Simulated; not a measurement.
**Cl on Al(111): change of the work function**

Wanted: Δφ(θ) for Cl/Al(111), starting from the fcc site.

Program: an electronic-structure code. Level of theory: plane-wave DFT, PBE-D3(BJ), built-in PAW. Results are calculated unless marked as measured.

Most raw output is cut from this account.

**1. The structure**

The cell holds 4 atoms: 4 Al. Cell: a = 2.864 Å, b = 2.864 Å, c = 25.015 Å, α = 90.0°, β = 90.0°, γ = 60.0°. Vacuum lies along c.

**2. The clean slab**

The bare slab comes first, as the zero from which every change is counted. The two lowest layers are held at bulk places and the upper ones relax. The dipole correction removes the false field that a one-sided slab makes across the periodic vacuum, so each face gets a flat vacuum level of its own.

Input file input.yaml:

```yaml
crystal:
  lattice:
    - [2.8637824638, 0.0, 0.0]
    - [1.4318912319, 2.4801083646, 0.0]
    - [0.0, 0.0, 25.0148057707]
  atoms:
    - { symbol: Al, position: [0.0, 0.0, 0.3597869231] }
    - { symbol: Al, position: [0.3333333333, 0.3333333333, 0.4532623077] }
    - { symbol: Al, position: [0.6666666667, 0.6666666667, 0.5467376923] }
    - { symbol: Al, position: [0.0, 0.0, 0.6402130769] }
kpoints:
  mp_grid: { grid: [12, 12, 1] }
hamiltonian:
  xc: pbe
  dispersion: d3bj
scf:
  occupations: { method: fermi_dirac, width: 0.1 }
  convergence: { dr2_threshold: 1.0e-08 }
efield:
  axis: 3
  dipole_correction: true
  ramp_position: 0.97
  ramp_width: 0.06
relax:
  f_tol: 0.02
  max_steps: 60
  constraints: [{ sites: [0, 1] }]
output:
  write_potential: true
  write_density: true
  volumetric_format: npy
```

On the command line:

```bash
dft run input.yaml --threads 4 --pin off --max-ram 6144MiB --backend cpu --events-out ev --progress --plain --runs-dir out
```

It took 8.3 s on 4 threads of Intel Xeon Platinum 8259CL at 2.50GHz (Skylake/Cascade Lake), shared host; peak memory 0.62 GiB.

Relaxation path:

| step | energy less that of the first step (eV) | largest force component (eV/Å) |
| --- | --- | --- |
| 1 | 0.0000 | 0.1705 |
| 2 | -0.0143 | 0.0970 |
| 3 | -0.0151 | 0.0116 |

The run keeps the 6 symmetry operations that it works with, so distortions that break them were not tested.

The atoms that moved most (Å):

| atom | dx | dy | dz | length |
| --- | --- | --- | --- | --- |
| Al4 | 0.000 | 0.000 | -0.143 | 0.143 |
| Al3 | 0.000 | 0.000 | -0.099 | 0.099 |

Final coordinates:

```xyz
4
Lattice="2.8638 0.0000 0.0000 1.4319 2.4801 0.0000 0.0000 0.0000 25.0148" Properties=species:S:1:pos:R:3
Al    0.0000    0.0000    9.0000
Al    1.4319    0.8267   11.3383
Al    2.8638    1.6534   13.5777
Al    0.0000    0.0000   15.8714
```

Numbers from this step:

```yaml
energy_at_zero_smearing: -2150.2724 eV
work_function_upper_face: 3.995 eV
dipole_along_the_normal: -5.38e-4 e·Å
```

Running mean over 2.338 Å of the planar mean; the ramp of the sawtooth is left out. The electron's electrostatic potential energy less the Fermi level by z:

z (Å), electron's electrostatic potential energy less the Fermi level (eV) and a bar from the least value:
```
      3.5       3.98 ##############################
      4.0       3.98 ##############################
      4.5       3.98 ##############################
      5.0       3.97 ##############################
      5.5       3.95 ##############################
      6.0       3.89 ##############################
      6.5       3.66 #############################
      7.0       2.88 ##########################
      7.5       0.97 ####################
      8.0      -1.39 ############
      8.5      -3.49 #####
      9.0      -4.41 ##
      9.5      -4.56 #
     10.0      -4.59 #
     10.5      -4.61 #
     11.0      -4.63 #
     11.5      -4.73 #
     12.0      -4.96 
     12.5      -5.01 
     13.0      -4.94 
     13.5      -4.72 #
     14.0      -4.74 #
     14.5      -4.79 #
     15.0      -4.76 #
     15.5      -4.65 #
     16.0      -4.31 ##
     16.5      -3.02 #######
     17.0      -0.77 ##############
     17.5       1.56 ######################
     18.0       3.18 ###########################
     18.5       3.76 #############################
     19.0       3.93 ##############################
     19.5       3.98 ##############################
     20.0       3.99 ##############################
     20.5       3.99 ##############################
     21.0       3.99 ##############################
     21.5       3.99 ##############################
```

The relaxation took 3 steps and lowered the energy by 0.015 eV; the largest force on the free atoms ends at 0.012 eV/Å.

The work function of the upper face is 4.00 eV.

**3. The covered slab, k-mesh 4×4×1, coverage 0.111 ML**

System of this step: Cl/Al(111). The cell holds 37 atoms: 36 Al and 1 Cl. Cell: a = 8.591 Å, b = 8.591 Å, c = 26.529 Å, α = 90.0°, β = 90.0°, γ = 60.0°. Vacuum lies along c.

The clean slab as it ended is repeated in the plane and the adsorbate is set on one face; the cell's size fixes the coverage, and the k-mesh shrinks with it to keep the sampling density about even. Adsorbate and upper layers relax, since the dipole depends on the height.

Input file input.yaml:

```yaml
crystal:
  lattice:
    - [8.5913473915, 0.0, 0.0]
    - [4.2956736957, 7.4403250937, 0.0]
    - [0.0, 0.0, 26.5293681529]
  atoms:
    - { symbol: Al, position: [0.0, 0.0, 0.3392466774] }
    - { symbol: Al, position: [0.1111111111, 0.1111111111, 0.4273855497] }
    - { symbol: Al, position: [0.2222222222, 0.2222222222, 0.5118003754] }
    - { symbol: Al, position: [0.0, 0.0, 0.5982575887] }
    - { symbol: Al, position: [0.0, 0.3333333333, 0.3392466774] }
    - { symbol: Al, position: [0.1111111111, 0.4444444444, 0.4273855497] }
    - { symbol: Al, position: [0.2222222222, 0.5555555556, 0.5118003754] }
    - { symbol: Al, position: [0.0, 0.3333333333, 0.5982575887] }
[... 25 atom lines left out ...]
    - { symbol: Al, position: [0.7777777778, 0.7777777778, 0.4273855497] }
    - { symbol: Al, position: [0.8888888889, 0.8888888889, 0.5118003754] }
    - { symbol: Al, position: [0.6666666667, 0.6666666667, 0.5982575887] }
    - { symbol: Cl, position: [0.1111111111, 0.1111111111, 0.6607533226] }
kpoints:
  mp_grid: { grid: [4, 4, 1] }
hamiltonian:
  xc: pbe
  dispersion: d3bj
scf:
  occupations: { method: fermi_dirac, width: 0.1 }
  convergence: { dr2_threshold: 1.0e-08 }
efield:
  axis: 3
  dipole_correction: true
  ramp_position: 0.97
  ramp_width: 0.06
relax:
  f_tol: 0.02
  max_steps: 60
  constraints:
    - { sites: [0, 1, 4, 5, 8, 9, 12, 13, 16, 17, 20, 21, 24, 25, 28, 29, 32, 33] }
output:
  bader: true
  write_potential: true
  write_density: true
  volumetric_format: npy
```

Elapsed: 3.4 min, on 4 threads; peak memory 3.2 GiB; 13 min of CPU time.

This run has no spin polarisation although its electron count is odd.

Relaxation path:

| step | energy less that of the first step (eV) | largest force component (eV/Å) |
| --- | --- | --- |
| 1 | 0.0000 | 2.4628 |
| 2 | -0.3241 | 1.2431 |
| 3 | -0.4550 | 0.3366 |
| 4 | -0.4694 | 0.0254 |
| 5 | -0.4697 | 0.0034 |

The run keeps the 6 symmetry operations that it works with, so distortions that break them were not tested.

The atoms that moved most (Å):

| atom | dx | dy | dz | length |
| --- | --- | --- | --- | --- |
| Cl37 | 0.000 | 0.000 | 0.333 | 0.333 |
| Al8 | 0.000 | 0.071 | 0.010 | 0.072 |
| Al16 | 0.062 | -0.036 | 0.010 | 0.072 |
| Al4 | -0.062 | -0.036 | 0.010 | 0.072 |
| Al3 | -0.016 | -0.009 | 0.024 | 0.030 |
| Al27 | 0.016 | -0.009 | 0.024 | 0.030 |
| Al11 | 0.000 | 0.019 | 0.024 | 0.030 |
| Al20 | 0.004 | 0.002 | -0.019 | 0.020 |

Final coordinates:

```
Al Cl
1.0
     8.59135    0.00000    0.00000
     4.29567    7.44033    0.00000
     0.00000    0.00000   26.52937
Al Cl
36 1
Direct
  0.00000 0.00000 0.33925
  0.11111 0.11111 0.42739
  0.22096 0.22096 0.51270
  0.99522 0.99522 0.59862
  0.00000 0.33333 0.33925
  0.11111 0.44444 0.42739
  0.22135 0.55599 0.51177
  0.99522 0.34289 0.59862
  0.00000 0.66667 0.33925
  0.11111 0.77778 0.42739
  0.22096 0.89142 0.51270
  0.99936 0.66699 0.59879
  0.33333 0.00000 0.33925
  0.44444 0.11111 0.42739
  0.55599 0.22135 0.51177
  0.34289 0.99522 0.59862
  0.33333 0.33333 0.33925
  0.44444 0.44444 0.42739
  0.55599 0.55599 0.51177
  0.33365 0.33365 0.59752
  0.33333 0.66667 0.33925
  0.44444 0.77778 0.42739
  0.55567 0.88883 0.51129
  0.33365 0.66603 0.59752
  0.66667 0.00000 0.33925
  0.77778 0.11111 0.42739
  0.89142 0.22096 0.51270
  0.66699 0.99936 0.59879
  0.66667 0.33333 0.33925
  0.77778 0.44444 0.42739
  0.88883 0.55567 0.51129
  0.66603 0.33365 0.59752
  0.66667 0.66667 0.33925
  0.77778 0.77778 0.42739
  0.88883 0.88883 0.51129
  0.66699 0.66699 0.59879
  0.11111 0.11111 0.67330
```

Numbers from this step:

```
energy at zero smearing        : -20434.0194 eV
work function, upper face      : 4.220 eV
work function, lower face      : 3.975 eV
dipole along the normal        : -0.08665 e·Å
step between the vacuum levels : 0.2453 eV
```

Running mean over 2.338 Å of the planar mean; the ramp of the sawtooth is left out. Electron's electrostatic potential energy less the Fermi level against z:

| z (Å) | electron's electrostatic potential energy less the Fermi level (eV) |
| --- | --- |
| 3.5 | 3.97 |
| 4.0 | 3.97 |
| 4.5 | 3.97 |
| 5.0 | 3.97 |
| 5.5 | 3.95 |
| 6.0 | 3.88 |
| 6.5 | 3.65 |
| 7.0 | 2.87 |
| 7.5 | 0.969 |
| 8.0 | -1.39 |
| 8.5 | -3.49 |
| 9.0 | -4.42 |
| 9.5 | -4.57 |
| 10.0 | -4.59 |
| 10.5 | -4.61 |
| 11.0 | -4.63 |
| 11.5 | -4.73 |
| 12.0 | -4.96 |
| 12.5 | -5.00 |
| 13.0 | -4.93 |
| 13.5 | -4.73 |
| 14.0 | -4.75 |
| 14.5 | -4.81 |
| 15.0 | -4.80 |
| 15.5 | -4.73 |
| 16.0 | -4.45 |
| 16.5 | -3.43 |
| 17.0 | -1.53 |
| 17.5 | 0.649 |
| 18.0 | 2.32 |
| 18.5 | 3.06 |
| 19.0 | 3.59 |
| 19.5 | 4.01 |
| 20.0 | 4.18 |
| 20.5 | 4.21 |
| 21.0 | 4.22 |
| 21.5 | 4.22 |
| 22.0 | 4.22 |
| 22.5 | 4.22 |
| 23.0 | 4.22 |

The relaxation took 5 steps and lowered the energy by 0.47 eV; the largest force on the free atoms ends at 0.0034 eV/Å.

The covered face has 4.22 eV, +0.22 eV against the clean one; the bare back face has moved by -0.01 eV, a measure of how thin the slab is.

**4. Adsorbate added, k-mesh 6×6×1, coverage 0.25 ML**

System of this step: Cl/Al(111). The cell holds 17 atoms: 16 Al and 1 Cl. Its edges and angles: a = 5.728 Å, b = 5.728 Å, c = 26.529 Å, α = 90.0°, β = 90.0°, γ = 60.0°. Vacuum lies along c.

Another coverage, to see how the dipoles act on each other as their distance changes.

Input file input.yaml:

```yaml
crystal:
  lattice:
    - [5.7275649276, 0.0, 0.0]
    - [2.8637824638, 4.9602167292, 0.0]
    - [0.0, 0.0, 26.5293681529]
  atoms:
    - { symbol: Al, position: [0.0, 0.0, 0.3392466774] }
    - { symbol: Al, position: [0.1666666667, 0.1666666667, 0.4273855497] }
    - { symbol: Al, position: [0.3333333333, 0.3333333333, 0.5118003754] }
    - { symbol: Al, position: [0.0, 0.0, 0.5982575887] }
    - { symbol: Al, position: [0.0, 0.5, 0.3392466774] }
    - { symbol: Al, position: [0.1666666667, 0.6666666667, 0.4273855497] }
    - { symbol: Al, position: [0.3333333333, 0.8333333333, 0.5118003754] }
    - { symbol: Al, position: [0.0, 0.5, 0.5982575887] }
    - { symbol: Al, position: [0.5, 0.0, 0.3392466774] }
    - { symbol: Al, position: [0.6666666667, 0.1666666667, 0.4273855497] }
    - { symbol: Al, position: [0.8333333333, 0.3333333333, 0.5118003754] }
    - { symbol: Al, position: [0.5, 0.0, 0.5982575887] }
    - { symbol: Al, position: [0.5, 0.5, 0.3392466774] }
    - { symbol: Al, position: [0.6666666667, 0.6666666667, 0.4273855497] }
    - { symbol: Al, position: [0.8333333333, 0.8333333333, 0.5118003754] }
    - { symbol: Al, position: [0.5, 0.5, 0.5982575887] }
    - { symbol: Cl, position: [0.1666666667, 0.1666666667, 0.6607533226] }
kpoints:
  mp_grid: { grid: [6, 6, 1] }
hamiltonian:
  xc: pbe
  dispersion: d3bj
scf:
  occupations: { method: fermi_dirac, width: 0.1 }
  convergence: { dr2_threshold: 1.0e-08 }
efield:
  axis: 3
  dipole_correction: true
  ramp_position: 0.97
  ramp_width: 0.06
relax:
  f_tol: 0.02
  max_steps: 60
  constraints: [{ sites: [0, 1, 4, 5, 8, 9, 12, 13] }]
output:
  bader: true
  dos: { projected: true, e_range: [-8, 4] }
  write_potential: true
  write_density: true
  volumetric_format: npy
  elf: true
```

Elapsed: 86 s, on 4 threads; peak memory 1.4 GiB.

The steps of the relaxation:

| step | energy less that of the first step (eV) | largest force component (eV/Å) |
| --- | --- | --- |
| 1 | 0.0000 | 2.4605 |
| 2 | -0.3324 | 1.1980 |
| 3 | -0.4642 | 0.2029 |
| 4 | -0.4684 | 0.0700 |
| 5 | -0.4713 | 0.0090 |

The run keeps the 6 symmetry operations that it works with, so distortions that break them were not tested.

The atoms that moved most (Å):

| atom | dx | dy | dz | length |
| --- | --- | --- | --- | --- |
| Cl17 | 0.000 | 0.000 | 0.343 | 0.343 |
| Al16 | 0.000 | 0.000 | -0.055 | 0.055 |
| Al4 | -0.043 | -0.025 | 0.009 | 0.050 |
| Al8 | 0.000 | 0.050 | 0.009 | 0.050 |
| Al12 | 0.043 | -0.025 | 0.009 | 0.050 |
| Al15 | 0.000 | 0.000 | -0.047 | 0.047 |
| Al3 | -0.014 | -0.008 | 0.023 | 0.028 |
| Al11 | 0.014 | -0.008 | 0.023 | 0.028 |

Final coordinates:

```xyz
17
Lattice="5.7276 0.0000 0.0000 2.8638 4.9602 0.0000 0.0000 0.0000 26.5294" Properties=species:S:1:pos:R:3
Al    0.0000    0.0000    9.0000
Al    1.4319    0.8267   11.3383
Al    2.8495    1.6452   13.6008
Al   -0.0430   -0.0248   15.8806
Al    1.4319    2.4801    9.0000
Al    2.8638    3.3068   11.3383
Al    4.2957    4.1500   13.6008
Al    1.4319    2.5297   15.8806
Al    2.8638    0.0000    9.0000
Al    4.2957    0.8267   11.3383
Al    5.7418    1.6452   13.6008
Al    2.9068   -0.0248   15.8806
Al    4.2957    2.4801    9.0000
Al    5.7276    3.3068   11.3383
Al    7.1595    4.1335   13.5305
Al    4.2957    2.4801   15.8166
Cl    1.4319    0.8267   17.8725
```

Numbers from this step:

```yaml
energy_at_zero_smearing: -9682.6226 eV
work_function_upper_face: 4.469 eV
work_function_lower_face: 3.959 eV
dipole_along_the_normal: -0.08004 e·Å
step_between_the_vacuum_levels: 0.5098 eV
```

The density of states has structure finer than the step of the table below, so its rows give means over 0.25 eV, whole bins alone (the curve runs from -8 to 1.98 eV). Peaks (eV: height): -4.000: 13.2, -3.190: 19.4, -2.980: 14.1, -1.290: 14.0, -0.090: 16.2, 0.240: 14.8, 1.140: 14.4.

The density of states by energy, zero at the Fermi level; means over each step:

energy (eV), density of states (states/eV a cell) and a bar from the least value:
```
    -7.75        5.4 ###########
    -7.50        3.9 ####
    -7.25        3.1 
    -7.00        3.0 
    -6.75        4.9 #########
    -6.50        5.1 ##########
    -6.25        5.5 ###########
    -6.00        3.8 ####
    -5.75        4.5 #######
    -5.50        7.9 #######################
    -5.25        7.4 ####################
    -5.00        6.5 ################
    -4.75        8.4 #########################
    -4.50        7.9 #######################
    -4.25        3.6 ###
    -4.00        7.4 ####################
    -3.75        6.3 ###############
    -3.50        4.4 ######
    -3.25        8.2 ########################
    -3.00        7.3 ####################
    -2.75        4.3 ######
    -2.50        7.6 #####################
    -2.25        7.2 ###################
    -2.00        6.3 ###############
    -1.75        5.6 ############
    -1.50        5.3 ###########
    -1.25        7.9 #######################
    -1.00        7.2 ####################
    -0.75        4.1 #####
    -0.50        8.1 #######################
    -0.25        6.5 ################
     0.00        7.1 ###################
     0.25        8.5 #########################
     0.50        6.4 ################
     0.75        7.4 ####################
     1.00        9.5 ##############################
     1.25        8.3 ########################
     1.50        6.5 ################
     1.75        7.7 ######################
```

Projected DOS per atom over height of the atomic layer and energy from the Fermi level. Layers: Al4 Al4 Al4 Al4 Cl from below.

Values in states/eV, 22 rows by 5 columns, each cell a mean:
```
0.43 0.38 0.36 0.45 0.15
0.47 0.40 0.41 0.42 0.15
0.50 0.45 0.42 0.48 0.15
0.50 0.38 0.36 0.46 0.16
0.43 0.33 0.32 0.42 0.16
0.51 0.40 0.38 0.39 0.14
0.39 0.37 0.35 0.36 0.18
0.40 0.34 0.36 0.34 0.22
0.43 0.31 0.29 0.36 0.22
0.45 0.39 0.40 0.43 0.32
0.31 0.34 0.35 0.30 0.27
0.43 0.40 0.41 0.34 0.64
0.38 0.28 0.28 0.28 0.74
0.27 0.28 0.25 0.21 1.06
0.38 0.39 0.41 0.30 2.51
0.27 0.29 0.30 0.36 1.95
0.32 0.26 0.24 0.38 1.74
0.21 0.22 0.23 0.23 0.69
0.27 0.33 0.34 0.33 0.48
0.21 0.23 0.21 0.24 0.29
0.18 0.21 0.21 0.19 0.16
0.24 0.32 0.31 0.27 0.14
```
Columns: height of the atomic layer (Å) from 9 to 17.9 (not evenly spaced); rows upwards: energy from the Fermi level (eV) from -7.96 to 1.95.

Valence density in the ca plane at fractional y = 0.167, with atoms of Al and Cl within 0.2 Å of it. It is the smooth field of the valence electrons, not physical close to the nuclei.

Ten steps, logarithmic in the rise over the least value, from '0' (0.0 e/Å³) to '9' (1.6 e/Å³), each cell a mean:
```
55555555555555555555555555532100000000000000
55555555555555555555554333211000000000000000
55555555555555555555554321100000000000000000
55555544555555554555554311000000000000000000
55555533455555544455554310000000000000000000
55555543455555544455554311000000000000000000
55555555555555555555554321000000000000000000
55555555555555555555554322110000000000000000
55555555555555555555554444321000000000000000
55555555555555555555555677653100000000000000
55555555555555555555556899974210000000000000
55555543455555544455557999986310000000000000
55555533455555544445557997996310000000000000
55555544555555554555557999985310000000000000
55555555555555555555556788864200000000000000
```
Columns run along c (16.0 Å, from fractional 0.33 to 0.94 of the cell), rows up along a (5.7 Å). Atoms in or near the plane, at fractional coordinates: Al at (0.43, 0.17), Al at (0.43, 0.67), Cl at (0.67, 0.17).

ELF in the ca plane at fractional y = 0.167, with atoms of Al and Cl within 0.2 Å of it. It is the smooth field of the valence electrons, not physical close to the nuclei.

Ten even steps from '0' (0.00) to '9' (0.88), each cell a mean:
```
76555666655555666776543467764210000000000000
76555666655555666677653112321000000000000000
77656655566666655567875200000000000000000000
76566511267666543357886310000000000000000000
66567312147665432246886410000000000000000000
66567401157666532347886410000000000000000000
76666632466666654467885200000000000000000000
76555666665666666667764111110000000000000000
75555566655555666776643245543100000000000000
76555666665666666676533689875310000000000000
77656632466676654566436899997520000000000000
76566301157766533344337976998631000000000000
66566312147766432344237964899631000000000000
76666510257676543455336998998521000000000000
77656665566666655666435899987420000000000000
```
Columns run along c (16.0 Å, from fractional 0.33 to 0.94 of the cell), rows up along a (5.7 Å). Atoms in or near the plane, at fractional coordinates: Al at (0.43, 0.17), Al at (0.43, 0.67), Cl at (0.67, 0.17).

Electrostatic potential energy in the ca plane at fractional y = 0.167, with atoms of Al and Cl within 0.2 Å of it. With pseudopotentials it is smooth inside the atoms' cores, unlike the true potential.

Ten even steps from '0' (-18 eV) to '9' (5 eV), each cell a mean:
```
22578877787631257642257888999999999999999999
22578776787631257642257899999999999999999999
45677522367754577764568899999999999999999999
77776111037777788877788999999999999999999999
88875045216888888888889999999999999999999999
88875024116887888887889999999999999999999999
66777310147766678876678999999999999999999999
33578755677643467753357899999999999999999999
12478877787631257642247899999999999999999999
33578755677642367753457776799999999999999999
66776310147765678876677410169999999999999999
88875024116887888887776000028999999999999999
88875045216888889988886000028999999999999999
77776111037777788887777200048999999999999999
45677522367754568765567643589999999999999999
```
Columns run along c (16.0 Å, from fractional 0.33 to 0.94 of the cell; values clipped at the 3rd and 97th percentile), rows up along a (5.7 Å). Atoms in or near the plane, at fractional coordinates: Al at (0.43, 0.17), Al at (0.43, 0.67), Cl at (0.67, 0.17).

The relaxation took 5 steps and lowered the energy by 0.47 eV; the largest force on the free atoms ends at 0.0090 eV/Å.

By hand: a sheet of dipoles makes a step −p/(ε₀A) in the electron's potential. With e/ε₀ = 180.95 V·Å, p = -0.08004 e·Å and A = 28.41 Å², that is −180.95 × (-0.08004) / 28.41 = +0.510 eV, and the two vacuum levels of the run differ by +0.510 eV.

The covered face has 4.47 eV, +0.47 eV against the clean one; the bare back face has moved by -0.02 eV, a measure of how thin the slab is.

(Part 1 of 2 ends here.)

[Logs are printed without paths, hosts, clocks, repeated set-up lines and the standing remarks that a program may print on its own settings, such as how far it seeks lower states.]

[Hosts, paths, dates, database ids (printed as entryN), source tags and the programs' standing remarks are cut or masked in the printed files.]

[Maps of the electrostatic potential energy from the program leave out the sawtooth potential of an applied field or a dipole correction, so their vacuum need not be flat; planar profiles and work functions include it.]

[The density of states shown here was stored with 400 of the rows of the run's finer table, so its peaks can read low, often by over a quarter, or be missed, and its means over a window can be off by a tenth or more.]
